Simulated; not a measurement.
# Nb2COS MXene bilayer, AA: dipole of the cell against applied field, fitted and tested on a withheld row

System: Nb2COS MXene bilayer, AA, 2 S, 4 Nb, 2 C and 2 O in the cell. Cell as run: a = 3.148, b = 3.148, c = 30.915 Å, angles 90.0, 90.0, 120.0°, 10 atoms. From the study “Nb2COS MXene bilayer (AA) in a perpendicular field”.

Method: plane-wave DFT, LDA, built-in PAW; response to a field along the normal, atoms held. There is no gap over 0.03 eV, with or without the field. The main runs have no spin polarisation; a magnetic state could lie lower and would change these results. Spin-orbit coupling is left out.

Results; the value marked ? is withheld:

| applied field (V/Å) | dipole of the cell (e·Å) |
| --- | --- |
| -0.05 | ? |
| 0 | -0.0042 |
| 0.05 | 0.0300 |
| 0.1 | 0.0641 |
| 0.2 | 0.1325 |
| 0.3 | 0.2008 |

Q: Choose a law, fit it, and give the withheld dipole of the cell (applied field = -0.05 V/Å).

**Law.** In a weak field the induced dipole is proportional to the field, so the points should lie on a straight line whose intercept is the permanent dipole. In symbols, p = c0 + c1 F, with dipole of the cell in e·Å.

**Fit.** Least squares on 5 rows: the means are 0.13 for F and 0.08464 for the value; the sums about the means are Sxx = 0.058 and Sxy = 0.039634. So c1 = Sxy/Sxx = 0.683345 and c0 = 0.08464 − c1 × 0.13 = -0.0041948.

| applied field (V/Å) | computed | fit | computed − fit |
| --- | --- | --- | --- |
| 0 | -0.0042 | -0.00419 | -0.00001 |
| 0.05 | 0.0300 | 0.02997 | 0.00003 |
| 0.1 | 0.0641 | 0.06414 | -0.00004 |
| 0.2 | 0.1325 | 0.13247 | 0.00003 |
| 0.3 | 0.2008 | 0.20081 | -0.00001 |

The slope, 0.683 e Å²/V, is the response of the cell; times 14.40 eV Å it is a polarisability volume α of 9.84 Å³. Over the cell's area of 8.585 Å², 4πα/A = 14.4 Å, which in a slab model is d (1 − 1/ε).

**Prediction.** At applied field = -0.05 V/Å the law predicts -0.03836 e·Å. The computed value is -0.0383 e·Å, within one unit of its last digit of the prediction. The row lies beyond the fitted rows, so this is an extrapolation. The miss is of the size of the rounding of the printed values.

Wall times in the study that this comes from, which may hold more runs than are used here (LDA, Nb2CSO, 10 atoms, k-mesh 18×18×1, cutoff 420 eV), all on 4 threads of Arm Neoverse N1, shared host:

| run | runs | wall time |
| --- | --- | --- |
| SCF, bands and DOS | 2 | 79 to 88 s each |
| SCF and bands | 4 | 59 to 61 s each |

[Hosts, paths, dates, database ids (printed as entryN), source tags and the programs' standing remarks are cut or masked in the printed files.]

[Maps of the electrostatic potential energy from the program leave out the sawtooth potential of an applied field or a dipole correction, so their vacuum need not be flat; planar profiles and work functions include it.]
